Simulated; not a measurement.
# Simulated STM of Pt(100)-(2x1)-C, bridge site, part 2 of 3

Wanted: filled- and empty-state images of Pt(100)-(2x1)-C, bridge site.

Plane-wave DFT, PBEsol, built-in PAW (the session's first sound run).

So far, work function, upper face (eV): step 2 (relaxation) 5.90.

**3. Band densities for the images**

This step: plane-wave DFT, PBEsol, built-in PAW; Tersoff-Hamann images.

In the Tersoff-Hamann model the current follows the density of the states between the Fermi level and the bias, at the tip's place. That density is a faint tail, so the mesh is dense, empty bands are added and converged tightly, and narrow windows give the spectrum.

input.yaml reads:

```yaml
crystal:
  lattice:
    - [5.5437171645, 0.0, 0.0]
    - [0.0, 2.7718585823, 0.0]
    - [0.0, 0.0, 24.5393299853]
  atoms:
    - { symbol: Pt, position: [0.25, 0.5, 0.3463827254] }
    - { symbol: Pt, position: [0.75, 0.5, 0.3463827254] }
    - { symbol: Pt, position: [0.0, 0.0, 0.4262545068] }
    - { symbol: Pt, position: [0.5, 0.0, 0.4262545068] }
    - { symbol: Pt, position: [0.25, 0.5, 0.5051991852] }
    - { symbol: Pt, position: [0.75, 0.5, 0.5066753593] }
    - { symbol: Pt, position: [-0.0120255015, 0.0, 0.5896456684] }
    - { symbol: Pt, position: [0.5120255015, 0.0, 0.5896456684] }
    - { symbol: C, position: [0.25, 0.0, 0.635162564] }
kpoints:
  mp_grid: { grid: [12, 22, 1] }
hamiltonian:
  xc: pbesol
scf:
  occupations: { method: fermi_dirac, width: 0.05 }
  convergence: { dr2_threshold: 1.0e-09 }
  n_extra_bands: 20
efield:
  axis: 3
  dipole_correction: true
  ramp_position: 0.97
  ramp_width: 0.06
output:
  band_densities:
    - { e_range: [-0.3, 0] }
    - { e_range: [-1.0, 0] }
    - { e_range: [-2.0, 0] }
    - { e_range: [0, 0.3] }
    - { e_range: [0, 1.0] }
    - { e_range: [0, 2.0] }
    - { e_range: [-2.0, -1.8] }
    - { e_range: [-1.8, -1.6] }
    - { e_range: [-1.6, -1.4] }
    - { e_range: [-1.4, -1.2] }
    - { e_range: [-1.2, -1.0] }
    - { e_range: [-1.0, -0.8] }
    - { e_range: [-0.8, -0.6] }
    - { e_range: [-0.6, -0.4] }
    - { e_range: [-0.4, -0.2] }
    - { e_range: [-0.2, 0.0] }
    - { e_range: [0.0, 0.2] }
    - { e_range: [0.2, 0.4] }
    - { e_range: [0.4, 0.6] }
    - { e_range: [0.6, 0.8] }
    - { e_range: [0.8, 1.0] }
    - { e_range: [1.0, 1.2] }
    - { e_range: [1.2, 1.4] }
    - { e_range: [1.4, 1.6] }
    - { e_range: [1.6, 1.8] }
    - { e_range: [1.8, 2.0] }
  band_residual_tolerance: 0.0001
  dos: { projected: true, e_range: [-5, 4] }
  write_potential: true
  write_density: true
  volumetric_format: npy
```

On the command line:

```
> dft run input.yaml --threads 4 --pin off --max-ram 6144MiB --backend cpu --events-out ev --progress --plain --runs-dir out
```

Numbers of over 12 decimals in the logs are rounded to 6 here.

The log of the run:

```text
[...]
Crystal: 9 atoms, lattice volume = 377.081 Å³
Basis set: ecut = 420 eV, 7385 PW (Γ)
Bands: 94, of which v1, the nominal top of the filled ones, is band 74 counted from 1 (73 counted from 0)
Symmetry: 4 space group operations
[...]
k-points: 84 of 264
[...]
SCF iter   1: F=—  HF=-99311.784501 eV  |F-HF|=—  |Δ(HF+E_count)|=         —  Δρ=1.15e-2  dr2=7.51e0  ethr=1.77e-3  p=-0.101 e·Å  D=-4.86e-2 V/Å  ΔV_dip=1.19 eV  dr2_dipole=3.25e0  V_vac-E_F(+/−)=6.42/5.23 eV  ⟨swp⟩=7.8  Hψ=34919  notcnv=0  defer=500
[...]
SCF iter  15: F=-99311.613295 eV  HF=-99311.613295 eV  |F-HF|=9.17e-10  |Δ(HF+E_count)|=  5.09e-10  Δρ=1.52e-7  dr2=2.76e-10  ethr=1.00e-12  p=-0.010 e·Å  D=-4.60e-3 V/Å  ΔV_dip=0.11 eV  dr2_dipole=5.99e-11  V_vac-E_F(+/−)=5.92/5.80 eV  ⟨swp⟩=19.8  Hψ=33322  notcnv=0
SCF 1 converged in 15 iterations: F = -99311.613295 eV  dr2 = 2.76e-10
[...]
SCF converged after 15 iterations
Free energy (F): -99311.613295 eV
[...]
Internal energy: -99311.504738 eV  (E = F + TS)
E sigma→0 (E₀):  -99311.559017 eV
Entropy (-TS):   -0.108556 eV (-12.062 meV/atom)
Fermi energy:    3.734979 eV
Dipole field:    D = -0.004612 V/Å  (p = -0.009611 e·Å, saw-weighted, corrected)
Work function:   Φ+ = 5.9163 eV   Φ− = 5.8031 eV
[...]
--- Band table (eV; the first three rows and the last of 84) ---
  k-point 0: bands = [... 70 lower, 3.2803, 3.4841, 3.6268, 3.6418, 3.8386, 3.8432, 4.1493, 4.3055, ... 16 higher]
  k-point 1: bands = [... 70 lower, 3.1332, 3.2960, 3.4983, 3.6495, 3.7190, 3.7962, 4.2733, 4.6177, ... 16 higher]
  k-point 2: bands = [... 70 lower, 3.0244, 3.1485, 3.3408, 3.5073, 3.6851, 3.8295, 4.4672, 4.8195, ... 16 higher]
  k-point 83: bands = [... 70 lower, 3.6784, 3.8287, 3.8674, 4.6106, 5.5606, 6.0758, 6.0892, 6.3799, ... 16 higher]
--- Band densities, each state counted as filled ---
  window                                       electrons  max residual (eV)  cut levels
  e_range: [-0.3, 0]                            3.704545             5.6e-6           0
  e_range: [-1, 0]                             11.916667             5.6e-6           0
  e_range: [-2, 0]                             24.151515             5.6e-6           0
  e_range: [0, 0.3]                             3.212121             2.0e-5           0
  e_range: [0, 1]                               6.053030             4.5e-5           0
  e_range: [0, 2]                               9.886364             4.5e-5           0
  e_range: [-2, -1.8]                           2.507576             3.0e-6           0
  e_range: [-1.8, -1.6]                         2.681818             2.9e-6           0
  e_range: [-1.6, -1.4]                         2.143939             3.0e-6           0
  e_range: [-1.4, -1.2]                         2.250000             2.8e-6           0
  e_range: [-1.2, -1]                           2.651515             2.8e-6           0
  e_range: [-1, -0.8]                           2.272727             3.0e-6           0
  e_range: [-0.8, -0.6]                         2.500000             3.0e-6           0
  e_range: [-0.6, -0.4]                         1.954545             2.9e-6           0
  e_range: [-0.4, -0.2]                         3.000000             3.0e-6           0
  e_range: [-0.2, 0]                            2.189394             5.6e-6           0
  e_range: [0, 0.2]                             2.545455             2.0e-5           0
  e_range: [0.2, 0.4]                           1.136364             2.5e-5           0
  e_range: [0.4, 0.6]                           0.969697             1.7e-5           0
  e_range: [0.6, 0.8]                           0.659091             4.3e-5           0
  e_range: [0.8, 1]                             0.742424             4.5e-5           0
  e_range: [1, 1.2]                             0.878788             3.2e-5           0
  e_range: [1.2, 1.4]                           0.939394             3.2e-5           0
  e_range: [1.4, 1.6]                           0.750000             2.5e-5           0
  e_range: [1.6, 1.8]                           0.666667             3.4e-5           0
  e_range: [1.8, 2]                             0.598485             2.0e-5           0
```

The job ended after 2.6 min (4 threads of Arm Neoverse V1, shared host; peak memory 3.1 GiB).

Numbers from this step:

```yaml
energy_at_zero_smearing: -99311.5590 eV
work_function_upper_face: 5.916 eV
work_function_lower_face: 5.803 eV
dipole_along_the_normal: -0.009611 e·Å
decay_constant_at_minus_0p3_v: 1.462 Å⁻¹
decay_constant_at_minus_1_v: 1.445 Å⁻¹
decay_constant_at_minus_2_v: 1.465 Å⁻¹
decay_constant_at_plus_0p3_v: 1.367 Å⁻¹
decay_constant_at_plus_1_v: 1.328 Å⁻¹
decay_constant_at_plus_2_v: 1.265 Å⁻¹
step_between_the_vacuum_levels: 0.1132 eV
```

Tip height over the top atom over a1 and a2. Constant current at the density 2.214e-06 e/Å^3, sample bias +0.3 V.

Ten even steps from '0' (2.79 Å) to '9' (3.79 Å):
```
67899999876532101235
67899999876532101235
67899999876532101235
67899999876531000135
67899999876431000134
67899999876431000134
67899999876431000134
67889998876421000124
67889998876421000124
67889998876421000124
67889998876421000124
67889998876421000124
67899999876431000134
67899999876431000134
67899999876431000134
67899999876531000135
67899999876532101235
67899999876532101235
67899999876532101235
67899999876532101235
```
Columns: a1 from 0 to 0.95; rows upwards: a2 from 0 to 0.95.

Tip height over the top atom over a1 and a2. Constant current at the density 2.535e-05 e/Å^3, sample bias +2 V.

Ten even steps from '_' (2.58 Å) to '@' (3.80 Å):
```
##%%@@@@@@@@@@@@@@%%##++==::......::==++
##%%@@@@@@@@@@@@@@%%##++==::......::==++
##%%%%@@@@@@@@@@%%%%##++==::..__..::==++
##%%%%@@@@@@@@@@%%%%##++==::..__..::==++
##%%%%@@@@@@@@@@%%%%##++==::..__..::==++
**%%%%@@@@@@@@@@%%%%**++==::______::==++
**##%%@@@@@@@@@@%%##**++--::______::--++
**##%%@@@@@@@@@@%%##**++--::______::--++
**##%%@@@@@@@@@@%%##**++--..______..--++
**##%%@@@@@@@@@@%%##**++--..______..--++
**##%%@@@@@@@@@@%%##**++--..______..--++
**##%%@@@@@@@@@@%%##**++--::______::--++
**##%%@@@@@@@@@@%%##**++--::______::--++
**%%%%@@@@@@@@@@%%%%**++==::______::==++
##%%%%@@@@@@@@@@%%%%##++==::..__..::==++
##%%%%@@@@@@@@@@%%%%##++==::..__..::==++
##%%%%@@@@@@@@@@%%%%##++==::..__..::==++
##%%@@@@@@@@@@@@@@%%##++==::......::==++
##%%@@@@@@@@@@@@@@%%##++==::......::==++
##%%@@@@@@@@@@@@@@%%##++==::......::==++
```
Columns: a1 from 0 to 0.95; rows upwards: a2 from 0 to 0.95.

Tip height over the top atom over a1 and a2. Constant current at the density 4.308e-06 e/Å^3, sample bias -1 V.

Ten even steps from '_' (2.98 Å) to '@' (3.77 Å):
```
**##%%@@@@@@@@@@%%##**++--::......::--++
**##%%@@@@@@@@@@%%##**++--::..__..::--++
**##%%@@@@@@@@@@%%##**++--::..__..::--++
**##%%@@@@@@@@@@%%##**==--::..__..::--==
**##%%%%@@@@@@%%%%##**==--..______..--==
++**##%%%%@@%%%%##**++==--..______..--==
++**##%%%%%%%%%%##**++==::..______..::==
++**##%%%%%%%%%%##**++==::..______..::==
++**####%%%%%%####**++--::..______..::--
++**####%%%%%%####**++--::..______..::--
++**####%%%%%%####**++--::..______..::--
++**##%%%%%%%%%%##**++==::..______..::==
++**##%%%%%%%%%%##**++==::..______..::==
++**##%%%%@@%%%%##**++==--..______..--==
**##%%%%@@@@@@%%%%##**==--..______..--==
**##%%@@@@@@@@@@%%##**==--::..__..::--==
**##%%@@@@@@@@@@%%##**++--::..__..::--++
**##%%@@@@@@@@@@%%##**++--::..__..::--++
**##%%@@@@@@@@@@%%##**++--::......::--++
**##%%@@@@@@@@@@%%##**++--::......::--++
```
Columns: a1 from 0 to 0.95; rows upwards: a2 from 0 to 0.95.

Tip height over the top atom over a1 and a2. Constant current at the density 7.282e-06 e/Å^3, sample bias -2 V.

Ten even steps from '0' (3.15 Å) to '9' (3.73 Å):
```
67899999876432111234
67899999876432111234
57899999875432101234
56889998865431101134
56789998765421000124
56788888765321000123
46778887764321000123
45678887654321000123
45677877654321000123
45677877654320000023
45677877654321000123
45678887654321000123
46778887764321000123
56788888765321000123
56789998765421000124
56889998865431101134
57899999875432101234
67899999876432111234
67899999876432111234
67899999876432111234
```
Columns: a1 from 0 to 0.95; rows upwards: a2 from 0 to 0.95.

Density over a1 and a2. Constant height 3.5 Å over the top atom, sample bias +1 V.

Ten even steps from '0' (0.16 × 1e-5 e/Å³) to '9' (1.99 × 1e-5 e/Å³):
```
35689998653210000012
34689998643210000012
34689998643210000012
34678987643210000012
34678987643110000011
34678887643110000011
24578887542100000001
24577877542100000001
24567876542100000001
24567876542100000001
24567876542100000001
24577877542100000001
24578887542100000001
34678887643110000011
34678987643110000011
34678987643210000012
34689998643210000012
34689998643210000012
35689998653210000012
35689998653210000012
```
Columns: a1 from 0 to 0.95; rows upwards: a2 from 0 to 0.95.

The local density of states 4 A over the top atom by energy, zero at the Fermi level; values in e/(Å³ eV):

```csv
energy (eV),mean over the cell,over C (atom 9),over Pt (atom 7)
-1.90,6.0e-7,8.6e-7,6.4e-7
-1.70,8.6e-7,1.2e-6,9.1e-7
-1.50,5.4e-7,8.2e-7,5.7e-7
-1.30,6.8e-7,1.1e-6,7.0e-7
-1.10,6.4e-7,1.1e-6,6.6e-7
-0.90,7.6e-7,1.2e-6,7.8e-7
-0.70,1.2e-6,2.3e-6,1.2e-6
-0.50,1.2e-6,2.6e-6,1.3e-6
-0.30,1.0e-6,2.3e-6,1.1e-6
-0.10,8.4e-7,2.0e-6,8.8e-7
0.10,1.5e-6,3.3e-6,1.4e-6
0.30,1.8e-6,3.7e-6,1.7e-6
0.50,2.7e-6,5.5e-6,2.6e-6
0.70,2.9e-6,6.0e-6,2.7e-6
0.90,2.6e-6,5.2e-6,2.4e-6
1.10,5.3e-6,1.1e-5,5.1e-6
1.30,7.3e-6,1.5e-5,6.7e-6
1.50,5.5e-6,1.1e-5,5.0e-6
1.70,2.5e-6,5.0e-6,2.5e-6
1.90,3.4e-6,7.2e-6,3.2e-6
```

States from 0 to 0.3 eV. Table of planar mean of the window's density by height over the top atom:

```csv
height over the top atom (Å),planar mean of the window's density (e/Å³)
1.50,5.2e-4
1.75,2.6e-4
2.00,1.3e-4
2.25,6.8e-5
2.50,3.4e-5
2.75,1.7e-5
3.00,8.7e-6
3.25,4.4e-6
3.50,2.2e-6
3.75,1.1e-6
4.00,5.6e-7
4.25,2.8e-7
4.50,1.4e-7
4.75,7.3e-8
5.00,3.7e-8
5.25,1.9e-8
5.50,9.6e-9
5.75,4.9e-9
6.00,2.5e-9
6.25,1.3e-9
6.50,6.6e-10
6.75,3.4e-10
7.00,1.7e-10
```

Projected DOS per atom over height of the atomic layer and energy from the Fermi level. Layers: Pt2 Pt2 Pt2 Pt2 C from below.

Values in states/eV, 22 rows by 5 columns, each cell a mean:
```
0.13 0.16 0.18 0.15 0.34
0.14 0.17 0.21 0.24 0.91
0.19 0.21 0.21 0.28 0.80
0.15 0.18 0.16 0.24 0.54
0.20 0.23 0.20 0.34 0.71
0.24 0.26 0.22 0.37 0.79
0.27 0.31 0.27 0.50 1.02
0.39 0.31 0.33 0.40 0.67
0.56 0.51 0.54 0.34 0.47
1.77 1.68 1.29 0.53 0.36
1.73 1.75 1.53 0.82 0.39
2.08 1.46 1.15 0.88 0.34
2.27 1.23 1.36 0.97 0.27
1.92 0.98 1.49 1.09 0.31
2.11 1.14 1.55 1.70 0.40
2.15 0.91 1.28 1.69 0.40
1.44 0.99 1.04 1.38 0.45
1.93 1.88 1.70 1.76 0.40
1.59 1.64 1.78 1.52 0.31
1.16 1.37 1.61 1.56 0.44
1.08 1.32 1.37 1.39 0.50
1.08 1.23 1.27 1.31 0.32
```
Columns: height of the atomic layer (Å) from 8.5 to 15.6 (not evenly spaced); rows upwards: energy from the Fermi level (eV) from -4.97 to 3.92.

Band density in the ca plane at fractional y = 0.000, with atoms of Pt and C within 0.2 Å of it.

Ten steps, logarithmic in the rise over the least value, from '0' (0.00 Å⁻³) to '9' (0.22 Å⁻³), each cell a mean:
```
01110137999862001367787520000000000000000000
11221125898741111245686420000000000000000000
12222213565421121123454210000000000000000000
12222211233211221111222110000000000000000000
12222213565421121123454210000000000000000000
11221125898741111246686420000000000000000000
01110137999862001367787520000000000000000000
01110137999862001357878521000000000000000000
11111136899852001247866422210000000000000000
11221114677631111125644455421000000000000000
12222211344311211112324577531000000000000000
12222212344311211112324577531000000000000000
11221114678631111135644455420000000000000000
11111136899852001247866422210000000000000000
01100137999862001357878521000000000000000000
```
Columns run along c (16.0 Å, from fractional 0.29 to 0.94 of the cell), rows up along a (5.5 Å). Atoms in or near the plane, at fractional coordinates: Pt at (0.43, 0.00), Pt at (0.43, 0.50), Pt at (0.59, 0.99), Pt at (0.59, 0.51), C at (0.64, 0.25).

Band density in the ca plane at fractional y = 0.000, with atoms of Pt and C within 0.2 Å of it.

Ten steps, logarithmic in the rise over the least value, from '0' (0.00 Å⁻³) to '9' (0.56 Å⁻³), each cell a mean:
```
11221147999963111368787631000000000000000000
12222235898742111356787531000000000000000000
23333223566421222233555321000000000000000000
23333211333211222122333210000000000000000000
23333223566421222234565321000000000000000000
12222235898742111356787531000000000000000000
11221147999963111368888631000000000000000000
11211148999973101368888631100000000000000000
12222136899852111257876433210000000000000000
23333224677631222135654455421000000000000000
23433212344311222112334577531000000000000000
23433212344311222113334577531000000000000000
23333224677631222135654455421000000000000000
12222136899852111257876433210000000000000000
11211148999973101368888631100000000000000000
```
Columns run along c (16.0 Å, from fractional 0.29 to 0.94 of the cell), rows up along a (5.5 Å). Atoms in or near the plane, at fractional coordinates: Pt at (0.43, 0.00), Pt at (0.43, 0.50), Pt at (0.59, 0.99), Pt at (0.59, 0.51), C at (0.64, 0.25).

Band density in the ca plane at fractional y = 0.000, with atoms of Pt and C within 0.2 Å of it.

Values in units of 1e-1 Å⁻³, 8 rows by 16 columns, each cell a mean:
```
0.2 0.3 1.6 6.7 2.6 0.2 1.1 4.5 2.6 0.1 0.0 0.0 0.0 0.0 0.0 0.0
0.4 0.7 0.3 1.2 0.4 0.4 0.3 1.0 0.8 0.1 0.0 0.0 0.0 0.0 0.0 0.0
0.4 0.6 0.4 2.5 0.6 0.3 0.4 1.8 1.1 0.1 0.0 0.0 0.0 0.0 0.0 0.0
0.2 0.3 2.3 8.4 3.7 0.1 1.4 5.6 2.9 0.1 0.0 0.0 0.0 0.0 0.0 0.0
0.2 0.3 1.6 6.8 2.5 0.2 0.9 4.4 1.4 0.3 0.0 0.0 0.0 0.0 0.0 0.0
0.4 0.7 0.3 1.2 0.3 0.4 0.3 0.6 1.6 1.7 0.1 0.0 0.0 0.0 0.0 0.0
0.4 0.6 0.4 2.4 0.6 0.4 0.3 1.3 1.3 1.2 0.1 0.0 0.0 0.0 0.0 0.0
0.2 0.3 2.3 8.4 3.6 0.1 1.3 5.7 1.9 0.2 0.0 0.0 0.0 0.0 0.0 0.0
```
Columns run along c (16.0 Å, from fractional 0.29 to 0.94 of the cell), rows up along a (5.5 Å). Atoms in or near the plane, at fractional coordinates: Pt at (0.43, 0.00), Pt at (0.43, 0.50), Pt at (0.59, 0.99), Pt at (0.59, 0.51), C at (0.64, 0.25).

By hand: a state at energy E under a flat barrier decays with κ = 0.512 √(barrier in eV) Å⁻¹. For the window at +0.3 V the mean barrier is 5.92 − (+0.15) = 5.77 eV, so κ = 1.23 Å⁻¹ for states at the zone centre; the fit gives 1.37 Å⁻¹. It is larger, as for states with momentum along the surface, which decay faster.

Over the biases and setpoints the corrugation runs from 0.58 to 1.2 Å.

[end of part 2 of 3]

[Logs are printed without paths, hosts, clocks, repeated set-up lines and the standing remarks that a program may print on its own settings, such as how far it seeks lower states.]

[Hosts, paths, dates, database ids (printed as entryN), source tags and the programs' standing remarks are cut or masked in the printed files.]
